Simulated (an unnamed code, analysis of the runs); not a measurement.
## From contact to tunnelling in a linear Pb chain

Aim: how does the conductance of a linear Pb chain fall as one bond is opened?

Main program and level: unnamed code; DFT PBE, plane waves, PAW; relaxation of a chain's period, in the first sound run; inputs show where later runs differ.

## (1) Set-up

The cell holds 1 atom: 1 Pb. Its edges and angles: a = 7.500 Å, b = 7.500 Å, c = 2.716 Å, α = 90.0°, β = 90.0°, γ = 90.0°. Vacuum lies along a and b. The structure's axis is c.

Coordinates:

```cif
data_structure
_symmetry_space_group_name_H-M 'P 1'
_symmetry_Int_Tables_number 1
_cell_length_a 7.5000
_cell_length_b 7.5000
_cell_length_c 2.7156
_cell_angle_alpha 90.000
_cell_angle_beta 90.000
_cell_angle_gamma 90.000
_cell_volume 152.75
loop_
_atom_site_label
_atom_site_type_symbol
_atom_site_fract_x
_atom_site_fract_y
_atom_site_fract_z
_atom_site_occupancy
Pb1 Pb 0.50000 0.50000 0.00000 1
```

## (2) The relaxed wire

Band widths follow the bond lengths, so the chain is relaxed first. The atoms and the third cell vector are free; the box across stays fixed as vacuum. Moments are seeded so that a magnetic state can form if it lies lower. A Fermi-Dirac smearing is set since the result may be a metal. The pressure printed is a third of the stress's trace over the whole box, vacuum included; only the stress along the axis is relaxed.

File input.yaml:

```yaml
crystal:
  lattice:
    - [7.5, 0.0, 0.0]
    - [0.0, 7.5, 0.0]
    - [0.0, 0.0, 2.7156]
  atoms:
    - { symbol: Pb, position: [0.5, 0.5, 0.0], spin: 0.5 }
magnetization:
  spin_polarized: true
kpoints:
  mp_grid: { grid: [1, 1, 30] }
scf:
  occupations: { method: fermi_dirac, width: 0.05 }
hamiltonian:
  xc: pbe
relax:
  cell: { fix: [a, b, alpha, beta, gamma] }
  max_steps: 60
```

Started as:

```bash
> dft run input.yaml --threads 4 --pin off --max-ram 8192MiB --backend cpu --events-out ev --progress --plain --runs-dir out
```

Then come: the perfect wire; transmission between the leads, stretch of the bond -0.2 Å; transmission between the leads, stretch of the bond 0.3 Å; landauer integrals; transmission between the leads, stretch of the bond 0.7 Å; transmission between the leads, stretch of the bond 1.2 Å; transmission between the leads, stretch of the bond 1.8 Å; transmission between the leads, stretch of the bond 2.5 Å; transmission, stretch of the bond 3.3 Å; the open system, stretch of the bond 4.2 Å; side by side; the trend; A varied input; the same system on other settings: scf.initial_density.chi_scale = 0.0. Settings of the main run: stretch of the bond -0.2 Å, cutoff 420 eV, 1×1×4 k-mesh, smearing width 0.05 eV.

Q: Predict the conductance, bond stretched by -0.2 Å; conductance, bond stretched by 4.2 Å; and mean slope of −ln G over the 4 widest gaps.

The conductance falls from 2.95 G₀ to 0.00527 G₀ as the bond goes from -0.2 to 4.2 Å of stretch. The fit over the 4 widest gaps begins near contact or bends, so its slope of 1.93 per Å is a mean and no vacuum decay constant. The other bonds were kept at the relaxed length, so the jump to contact of a real chain is absent.

| Property | Result |
| --- | --- |
| conductance, bond stretched by -0.2 Å | 2.95 G₀ |
| conductance, bond stretched by 0.3 Å | 2.88 G₀ |
| conductance, bond stretched by 0.7 Å | 2.34 G₀ |
| conductance, bond stretched by 1.2 Å | 1.38 G₀ |
| conductance, bond stretched by 1.8 Å | 0.536 G₀ |
| conductance, bond stretched by 2.5 Å | 0.146 G₀ |
| conductance, bond stretched by 3.3 Å | 0.0305 G₀ |
| conductance, bond stretched by 4.2 Å | 0.00527 G₀ |
| mean slope of −ln G over the 4 widest gaps | 1.93 per Å, one decade in 1.19 Å |

Transport is coherent and elastic here: the atoms are frozen, so scattering by vibrations plays no part. Spin-orbit coupling is left out, which matters for the bands of heavy atoms. In 1 run the program finds the step of the lead's Hamiltonian too large, so longer leads may change the transmission. The lead's cell of one atom keeps the chain straight and evenly spaced; a zigzag or dimerised form may lie lower.

Wall times in the study that this comes from, which may hold more runs than are used here (unnamed code, Pb, cutoff 420 eV), all on 4 threads of Intel Xeon Platinum 8375C at 2.90GHz (Ice Lake), shared host:

| run | level | atoms | k-mesh | runs | wall time |
| --- | --- | --- | --- | --- | --- |
| cell relaxation | PBE, spin-polarised | 1 | 1×1×30 | 1 | 5.2 s |
| SCF and transmission | PBE | 1 | 1×1×28 | 1 | 5.4 s |
| SCF, transmission and DOS | PBE | 12 | 1×1×4 | 8 | 25 to 28 s each |
| SCF, transmission and DOS (altered settings) | PBE | 12 | 1×1×4 | 2 | 21 to 29 s each |

[Logs are printed without paths, hosts, clocks, repeated set-up lines and the standing remarks that a program may print on its own settings, such as how far it seeks lower states.]

[Hosts, paths, dates, database ids (printed as entryN), source tags and the programs' standing remarks are cut or masked in the printed files.]
